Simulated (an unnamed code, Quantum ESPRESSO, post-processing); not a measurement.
# The work function of Ba(100), 5 layers, one monolayer of H on top sites, level by level, part 5 of 7

How much energy does it take to lift an electron out of Ba(100), 5 layers, one monolayer of H on top sites, and how far do the settings matter?

Quantum ESPRESSO 7.5; plane-wave DFT, PBE, GBRV ultrasoft pseudopotentials; geometry and cross-check by the unnamed code with PAW datasets.

So far. Step 9 (Ground state: PBE, SSSP efficiency): More iterations help only where the error still falls; otherwise the mixing, the start or the set-up has to change. Step 10 (Ground state: LDA, PseudoDojo norm-conserving): The upper face goes from 5.702 eV (PBE, GBRV) to 5.777 eV, a change of +0.075 eV.

## 11. Ground state: LDA, GBRV ultrasoft

Level of this step: plane-wave DFT, LDA, GBRV ultrasoft pseudopotentials (Quantum ESPRESSO 7.5).

The input, gbrv-lda.in:

```
&control
  prefix = 'gbrv-lda'
  outdir = './out'
  pseudo_dir = './pseudo'
  calculation = 'scf'
  tprnfor = .true.
/
&system
  ibrav = 0
  nat = 6
  ntyp = 2
  ecutwfc = 40
  ecutrho = 200
  occupations = 'smearing'
  smearing = 'mv'
  degauss = 0.02
  assume_isolated = 'esm'
  esm_bc = 'bc1'
/
&electrons
  conv_thr = 1e-07
  mixing_beta = 0.4
  electron_maxstep = 120
  mixing_mode = 'local-TF'
/
ATOMIC_SPECIES
  Ba  137.3270  ba_lda_v1.uspp.F.UPF
  H   1.0080  h_lda_v1.4.uspp.F.UPF
CELL_PARAMETERS angstrom
  5.02000000000000 0.00000000000000 0.00000000000000
  0.00000000000000 5.02000000000000 0.00000000000000
  0.00000000000000 0.00000000000000 29.04000000000000
ATOMIC_POSITIONS crystal
  Ba  0.000000000000 0.000000000000 -0.222908842813
  Ba  0.500000000000 0.500000000000 -0.136476335913
  Ba  0.000000000000 0.000000000000 -0.050043829013
  Ba  0.500000000000 0.500000000000 0.038737499035
  Ba  -0.000000000000 0.000000000000 0.146790980889
  H   -0.000000000000 0.000000000000 0.222908842813
K_POINTS automatic
  6 6 1 0 0 0
```

Launch:

```console
> OMP_NUM_THREADS=1 mpirun -n 4 pw.x -nk 2 -in gbrv-lda.in > gbrv-lda.out
```

Output:

```text
[banner, memory and clock lines left out]
Program PWSCF v.7.5 starts
[citation notice left out]

[...]
Message from routine setup:
[...]
bravais-lattice index     =            0
     lattice parameter (alat)  =       9.4864  a.u.
     unit-cell volume          =    4938.5636 (a.u.)^3
     number of atoms/cell      =            6
     number of atomic types    =            2
     number of electrons       =        51.00
     number of Kohn-Sham states=           31
     kinetic-energy cutoff     =      40.0000  Ry
     charge density cutoff     =     200.0000  Ry
     scf convergence threshold =      1.0E-07
     mixing beta               =       0.4000
     number of iterations used =            8  local-TF  mixing
     Exchange-correlation=  SLA  PZ   NOGX NOGC
                           (   1   1   0   0   0   0   0)

     Effective Screening Medium Method
     Boundary Conditions: Vacuum-Slab-Vacuum
     total charge in unit cell        =   0.0000
     grid points for fit at edges     =        4

[...]
PseudoPot. # 1 for Ba read from file:
     ./pseudo/ba_lda_v1.uspp.F.UPF
     Pseudo is Ultrasoft + core correction, Zval = 10.0
     Generated by new atomic code, or converted to UPF format
     Using radial grid of  907 points,  7 beta functions with:
                l(1) =   0
                l(2) =   0
                l(3) =   1
                l(4) =   1
                l(5) =   2
                l(6) =   2
                l(7) =   3
     Q(r) pseudized with  6 coefficients,  rinner =    1.700   1.700   1.700
                                                       1.700   1.700   1.700
                                                       1.700

     PseudoPot. # 2 for H  read from file:
     ./pseudo/h_lda_v1.4.uspp.F.UPF
     Pseudo is Ultrasoft, Zval =  1.0
     Generated by new atomic code, or converted to UPF format
     Using radial grid of  615 points,  2 beta functions with:
                l(1) =   0
                l(2) =   0
     Q(r) pseudized with  8 coefficients,  rinner =    0.700

     atomic species   valence    mass     pseudopotential
     Ba               10.00   137.32700     Ba( 1.00)
     H                 1.00     1.00800     H ( 1.00)

      8 Sym. Ops. (no inversion) found

[...]
number of k points=    10  Marzari-Vanderbilt smearing, width (Ry)=  0.0200
[...]
Dense  grid:   236071 G-vectors     FFT dimensions: (  45,  45, 250)

     Smooth grid:   168565 G-vectors     FFT dimensions: (  40,  40, 225)

     Initial potential from superposition of free atoms

     starting charge      50.9364, renormalised to      51.0000

     negative rho (up, down):  4.939E-01 0.000E+00
     Starting wfcs are   66 randomized atomic wfcs

     Self-consistent Calculation

     iteration #  1     ecut=    40.00 Ry     beta= 0.40
     Davidson diagonalization with overlap
     ethr =  1.00E-02,  avg # of iterations =  1.0

     negative rho (up, down):  4.826E-01 0.000E+00

     total energy              =    -352.71559372 Ry
     estimated scf accuracy    <       0.75657998 Ry

     iteration #  2     ecut=    40.00 Ry     beta= 0.40
[...]
negative rho (up, down):  4.693E-01 0.000E+00

[...]
total energy              =    -352.61463472 Ry
     estimated scf accuracy    <       0.42879860 Ry

     iteration #  3     ecut=    40.00 Ry     beta= 0.40
[...]
negative rho (up, down):  4.687E-01 0.000E+00

[...]
total energy              =    -352.66645697 Ry
     estimated scf accuracy    <       0.08563977 Ry

     iteration #  4     ecut=    40.00 Ry     beta= 0.40
[...]
negative rho (up, down):  4.664E-01 0.000E+00

[...]
total energy              =    -352.69431325 Ry
     estimated scf accuracy    <       0.07865756 Ry

     iteration #  5     ecut=    40.00 Ry     beta= 0.40
[...]
negative rho (up, down):  4.601E-01 0.000E+00

[...]
total energy              =    -352.68101102 Ry
     estimated scf accuracy    <       0.05359630 Ry

     iteration #  6     ecut=    40.00 Ry     beta= 0.40
[...]
negative rho (up, down):  4.566E-01 0.000E+00

[...]
total energy              =    -352.69215520 Ry
     estimated scf accuracy    <       0.02560884 Ry

[...]
iteration # 31     ecut=    40.00 Ry     beta= 0.40
[...]
negative rho (up, down):  4.606E-01 0.000E+00

[...]
total energy              =    -352.70472522 Ry
     estimated scf accuracy    <       0.00000039 Ry

     iteration # 32     ecut=    40.00 Ry     beta= 0.40
[...]
c_bands:  1 eigenvalues not converged
[...]
negative rho (up, down):  4.606E-01 0.000E+00

[...]
total energy              =    -352.70471093 Ry
     estimated scf accuracy    <       0.00000034 Ry

     iteration # 33     ecut=    40.00 Ry     beta= 0.40
[...]
negative rho (up, down):  4.606E-01 0.000E+00

[...]
total energy              =    -352.70470708 Ry
     estimated scf accuracy    <       0.00000026 Ry

     iteration # 34     ecut=    40.00 Ry     beta= 0.40
[...]
negative rho (up, down):  4.606E-01 0.000E+00

[...]
End of self-consistent calculation

          k = 0.0000 0.0000 0.0000 ( 21211 PWs)   bands (ev):

   -33.7076 -33.3584 -33.0918 -32.9991 -32.9817 -18.8429 -18.7403 -18.7403
   -18.4816 -18.4446 -18.4446 -18.2644 -18.1921 -18.1921 -18.1487 -18.1487
   -18.0924 -18.0169 -18.0169 -17.9570  -6.7244  -6.1514  -5.3971  -4.8460
    -4.5880  -4.5360  -4.5254  -4.0740  -3.4334  -3.3869  -2.5452

          k = 0.0000 0.1667 0.0000 ( 21161 PWs)   bands (ev):

   -33.7068 -33.3575 -33.0905 -32.9995 -32.9810 -18.8433 -18.7621 -18.7366
   -18.4857 -18.4722 -18.4376 -18.2590 -18.2198 -18.1858 -18.1670 -18.1481
   -18.0740 -18.0309 -18.0270 -17.9551  -6.4857  -5.9634  -5.2892  -4.7994
    -4.4956  -4.4009  -4.3509  -3.9825  -3.4933  -3.3583  -2.9581

[...]
the Fermi energy is    -4.1525 ev

!    total energy              =    -352.70470974 Ry
     estimated scf accuracy    <       0.00000008 Ry
     smearing contrib. (-TS)   =      -0.00293137 Ry
     internal energy E=F+TS    =    -352.70177838 Ry

     The total energy is F=E-TS. E is the sum of the following terms:
     one-electron contribution =    3025.04629397 Ry
     hartree contribution      =   -1520.11771417 Ry
     xc contribution           =    -138.40473063 Ry
     ewald contribution        =   -1719.22562755 Ry

     convergence has been achieved in  34 iterations

     negative rho (up, down):  4.606E-01 0.000E+00

     Forces acting on atoms (cartesian axes, Ry/au):

     atom    1 type  1   force =     0.00000000    0.00000000    0.00466071
     atom    2 type  1   force =     0.00000000    0.00000000    0.00653876
     atom    3 type  1   force =     0.00000000    0.00000000   -0.00407787
     atom    4 type  1   force =     0.00000000    0.00000000   -0.00135367
     atom    5 type  1   force =     0.00000000    0.00000000   -0.00473350
     atom    6 type  2   force =     0.00000000    0.00000000   -0.00090294

     Total force =     0.010303     Total SCF correction =     0.000916

[...]
```

This step gave:

| Quantity | Value |
| --- | --- |
| free energy | -4798.7920 eV |
| Fermi energy | -4.152 eV |
| vacuum line at the lower end of the cell, over the Fermi level | 2.526 eV |
| vacuum line at the upper end of the cell, over the Fermi level | 5.779 eV |

The potential energy, planar mean oscillates, so the rows of the table below give means over windows of 2.56 Å about each position, cut where the curve ends. Its maxima inside the range that stand out by 2 % of the span (Å: eV): -5.2: -0.402, -2.7: -0.324, -0.2: -0.241, 2.7: 1.12. Its minima: -6.5: -3.57, -4.0: -3.06, -1.5: -3.18, 1.1: -3.42, 4.3: -3.64.

Electrostatic potential energy of an electron; zero at the Fermi level. Table of potential energy, planar mean by z; means over each step:

| z (Å) | potential energy, planar mean (eV) |
| --- | --- |
| -13.24 | 2.53 |
| -10.68 | 2.50 |
| -8.12 | 0.792 |
| -5.56 | -2.10 |
| -3.00 | -1.89 |
| -0.44 | -1.89 |
| 2.12 | -0.958 |
| 4.68 | -1.22 |
| 7.24 | 5.05 |
| 9.80 | 5.78 |
| 12.36 | 5.78 |

The upper face goes from 5.702 eV (PBE, GBRV) to 5.779 eV, a change of +0.077 eV.

## 12. SCF with pw.x: no dipole correction

What happens without any correction? The same slab is run as a plain periodic cell.

Level of this step: plane-wave DFT, PBE, GBRV ultrasoft pseudopotentials (Quantum ESPRESSO 7.5).

The input, nodip.in:

```
&control
  prefix = 'nodip'
  outdir = './out'
  pseudo_dir = './pseudo'
  calculation = 'scf'
  tprnfor = .true.
/
&system
  ibrav = 0
  nat = 6
  ntyp = 2
  ecutwfc = 40
  ecutrho = 200
  occupations = 'smearing'
  smearing = 'mv'
  degauss = 0.02
/
&electrons
  conv_thr = 1e-07
  mixing_beta = 0.4
  electron_maxstep = 120
  mixing_mode = 'local-TF'
/
ATOMIC_SPECIES
  Ba  137.3270  ba_pbe_v1.uspp.F.UPF
  H   1.0080  h_pbe_v1.4.uspp.F.UPF
CELL_PARAMETERS angstrom
  5.02000000000000 0.00000000000000 0.00000000000000
  0.00000000000000 5.02000000000000 0.00000000000000
  0.00000000000000 0.00000000000000 29.04000000000000
ATOMIC_POSITIONS crystal
  Ba  0.000000000000 0.000000000000 0.285812672200
  Ba  0.500000000000 0.500000000000 0.372245179100
  Ba  0.000000000000 0.000000000000 0.458677686000
  Ba  0.500000000000 0.500000000000 0.547459014048
  Ba  -0.000000000000 0.000000000000 0.655512495902
  H   -0.000000000000 0.000000000000 0.731630357825
K_POINTS automatic
  6 6 1 0 0 0
```

Launch:

```console
> OMP_NUM_THREADS=1 mpirun -n 4 pw.x -nk 2 -in nodip.in > nodip.out
```

Output:

```text
[banner, memory and clock lines left out]
Program PWSCF v.7.5 starts
[citation notice left out]

[...]
Message from routine setup:
[...]
bravais-lattice index     =            0
     lattice parameter (alat)  =       9.4864  a.u.
     unit-cell volume          =    4938.5636 (a.u.)^3
     number of atoms/cell      =            6
     number of atomic types    =            2
     number of electrons       =        51.00
     number of Kohn-Sham states=           31
     kinetic-energy cutoff     =      40.0000  Ry
     charge density cutoff     =     200.0000  Ry
     scf convergence threshold =      1.0E-07
     mixing beta               =       0.4000
     number of iterations used =            8  local-TF  mixing
     Exchange-correlation=  SLA  PW   PBX  PBC
                           (   1   4   3   4   0   0   0)

[...]
PseudoPot. # 1 for Ba read from file:
     ./pseudo/ba_pbe_v1.uspp.F.UPF
     Pseudo is Ultrasoft + core correction, Zval = 10.0
     Generated by new atomic code, or converted to UPF format
     Using radial grid of  907 points,  7 beta functions with:
                l(1) =   0
                l(2) =   0
                l(3) =   1
                l(4) =   1
                l(5) =   2
                l(6) =   2
                l(7) =   3
     Q(r) pseudized with  6 coefficients,  rinner =    1.700   1.700   1.700
                                                       1.700   1.700   1.700
                                                       1.700

     PseudoPot. # 2 for H  read from file:
     ./pseudo/h_pbe_v1.4.uspp.F.UPF
     Pseudo is Ultrasoft, Zval =  1.0
     Generated by new atomic code, or converted to UPF format
     Using radial grid of  615 points,  2 beta functions with:
                l(1) =   0
                l(2) =   0
     Q(r) pseudized with  8 coefficients,  rinner =    0.700

     atomic species   valence    mass     pseudopotential
     Ba               10.00   137.32700     Ba( 1.00)
     H                 1.00     1.00800     H ( 1.00)

      8 Sym. Ops. (no inversion) found

[...]
number of k points=    10  Marzari-Vanderbilt smearing, width (Ry)=  0.0200
[...]
Dense  grid:   236071 G-vectors     FFT dimensions: (  45,  45, 250)

     Smooth grid:   168565 G-vectors     FFT dimensions: (  40,  40, 225)

     Initial potential from superposition of free atoms

     starting charge      50.9250, renormalised to      51.0000

     negative rho (up, down):  4.766E-01 0.000E+00
     Starting wfcs are   66 randomized atomic wfcs

     Self-consistent Calculation

     iteration #  1     ecut=    40.00 Ry     beta= 0.40
     Davidson diagonalization with overlap
     ethr =  1.00E-02,  avg # of iterations =  1.8

     negative rho (up, down):  4.652E-01 0.000E+00

     total energy              =    -352.48307440 Ry
     estimated scf accuracy    <       0.84063877 Ry

     iteration #  2     ecut=    40.00 Ry     beta= 0.40
[...]
negative rho (up, down):  4.523E-01 0.000E+00

[...]
total energy              =    -352.42719398 Ry
     estimated scf accuracy    <       0.41531260 Ry

     iteration #  3     ecut=    40.00 Ry     beta= 0.40
[...]
negative rho (up, down):  4.535E-01 0.000E+00

[...]
total energy              =    -352.41804915 Ry
     estimated scf accuracy    <       0.19925244 Ry

     iteration #  4     ecut=    40.00 Ry     beta= 0.40
[...]
negative rho (up, down):  4.533E-01 0.000E+00

[...]
total energy              =    -352.42387830 Ry
     estimated scf accuracy    <       0.03137021 Ry

     iteration #  5     ecut=    40.00 Ry     beta= 0.40
[...]
negative rho (up, down):  4.523E-01 0.000E+00

[...]
total energy              =    -352.42814155 Ry
     estimated scf accuracy    <       0.01899819 Ry

     iteration #  6     ecut=    40.00 Ry     beta= 0.40
[...]
negative rho (up, down):  4.518E-01 0.000E+00

[...]
total energy              =    -352.42902307 Ry
     estimated scf accuracy    <       0.02366456 Ry

[...]
iteration # 17     ecut=    40.00 Ry     beta= 0.40
[...]
negative rho (up, down):  4.445E-01 0.000E+00

[...]
total energy              =    -352.42915610 Ry
     estimated scf accuracy    <       0.00000230 Ry

     iteration # 18     ecut=    40.00 Ry     beta= 0.40
[...]
negative rho (up, down):  4.441E-01 0.000E+00

[...]
total energy              =    -352.42915571 Ry
     estimated scf accuracy    <       0.00000089 Ry

     iteration # 19     ecut=    40.00 Ry     beta= 0.40
[...]
negative rho (up, down):  4.441E-01 0.000E+00

[...]
total energy              =    -352.42915573 Ry
     estimated scf accuracy    <       0.00000046 Ry

     iteration # 20     ecut=    40.00 Ry     beta= 0.40
[...]
negative rho (up, down):  4.441E-01 0.000E+00

[...]
End of self-consistent calculation

          k = 0.0000 0.0000 0.0000 ( 21211 PWs)   bands (ev):

   -29.0303 -28.6736 -28.4084 -28.3105 -28.2838 -14.2300 -14.1215 -14.1215
   -13.8554 -13.8202 -13.8202 -13.6383 -13.5672 -13.5672 -13.5257 -13.5257
   -13.4676 -13.3921 -13.3921 -13.3029  -2.0537  -1.4834  -0.7481  -0.2683
     0.0496   0.1078   0.1165   0.5765   1.2781   1.3991   1.9601

          k = 0.0000 0.1667 0.0000 ( 21161 PWs)   bands (ev):

   -29.0295 -28.6726 -28.4071 -28.3108 -28.2831 -14.2304 -14.1429 -14.1179
   -13.8594 -13.8472 -13.8135 -13.6333 -13.5945 -13.5612 -13.5436 -13.5251
   -13.4498 -13.4059 -13.4016 -13.3011  -1.8173  -1.2974  -0.6469  -0.2089
     0.1445   0.2514   0.2825   0.6614   1.1915   1.4068   1.7320

[...]
the Fermi energy is     0.4936 ev

!    total energy              =    -352.42915593 Ry
     estimated scf accuracy    <       0.00000004 Ry
     smearing contrib. (-TS)   =      -0.00293204 Ry
     internal energy E=F+TS    =    -352.42622390 Ry

     The total energy is F=E-TS. E is the sum of the following terms:
     one-electron contribution =   -1023.16639465 Ry
     hartree contribution      =     512.46541394 Ry
     xc contribution           =    -138.57592715 Ry
     ewald contribution        =     296.85068396 Ry

     convergence has been achieved in  20 iterations

     negative rho (up, down):  4.441E-01 0.000E+00

     Forces acting on atoms (cartesian axes, Ry/au):

     atom    1 type  1   force =     0.00000000    0.00000000   -0.00316594
     atom    2 type  1   force =     0.00000000    0.00000000    0.00635850
     atom    3 type  1   force =     0.00000000    0.00000000   -0.00351447
     atom    4 type  1   force =     0.00000000    0.00000000   -0.00002413
     atom    5 type  1   force =     0.00000000    0.00000000   -0.00281889
     atom    6 type  2   force =     0.00000000    0.00000000    0.00316494

     Total force =     0.008987     Total SCF correction =     0.000339

[...]
```

## 13. Potential by pp.x

The input, nodip.pot.in:

```
&inputpp
  prefix = 'nodip'
  outdir = './out'
  filplot = 'nodip.pot.dat'
  plot_num = 11
/
```

Launch:

```console
> OMP_NUM_THREADS=1 mpirun -n 4 pp.x -in nodip.pot.in > nodip.pot.out
```

The potential energy, planar mean oscillates, so the rows of the table below give means over windows of 2.67 Å about each position, cut where the curve ends. Its maxima inside the range that stand out by 2 % of the span (Å: eV): 9.5: -0.655, 12.1: -0.572, 14.6: -0.497, 17.4: 0.891, 22.5: 5.28. Its minima: 8.4: -3.73, 10.8: -3.24, 13.4: -3.36, 15.8: -3.60, 19.1: -3.84.

Electrostatic potential energy of an electron; zero at the Fermi level. Table of potential energy, planar mean by z; means over each step:

| z (Å) | potential energy, planar mean (eV) |
| --- | --- |
| 1.33 | 3.45 |
| 4.00 | 2.78 |
| 6.67 | 0.533 |
| 9.34 | -2.33 |
| 12.02 | -2.17 |
| 14.68 | -2.20 |
| 17.36 | -1.04 |
| 20.02 | -0.0936 |
| 22.70 | 5.07 |
| 25.37 | 4.67 |
| 28.04 | 4.08 |

The vacuum now slopes by 245 meV/Å: the images' field stands in it, and it also polarises the slab.

## 14. All levels side by side

All levels:

| level | upper face (eV) | lower face (eV) | dipole (e Å) | CPU time (s) |
| --- | --- | --- | --- | --- |
| QE PBE GBRV, sawtooth | 5.696 | 2.352 | -0.4654 | - |
| QE PBE GBRV, ESM bc1 | 5.702 | 2.349 | - | - |
| QE LDA PseudoDojo norm-conserving, ESM bc1 | 5.777 | 2.525 | - | - |
| QE LDA GBRV ultrasoft, ESM bc1 | 5.779 | 2.526 | - | - |
| QE PBE GBRV, periodic uncorrected (sloping vacuum, so no single level) | 4.415 | 3.147 | - | - |
| unnamed-code PBE PAW, sawtooth (time of the whole relaxation) | 5.688 | 2.364 | -0.463 | 183.5 |

The times are CPU seconds on a shared host.

(Part 5 of 7 ends here.)

[Logs are printed without paths, hosts, clocks, repeated set-up lines and the standing remarks that a program may print on its own settings, such as how far it seeks lower states.]

[Hosts, paths, dates, database ids (printed as entryN), source tags and the programs' standing remarks are cut or masked in the printed files.]

[Maps of the electrostatic potential energy from the unnamed code leave out the sawtooth potential of an applied field or a dipole correction, so their vacuum need not be flat; planar profiles and work functions include it.]
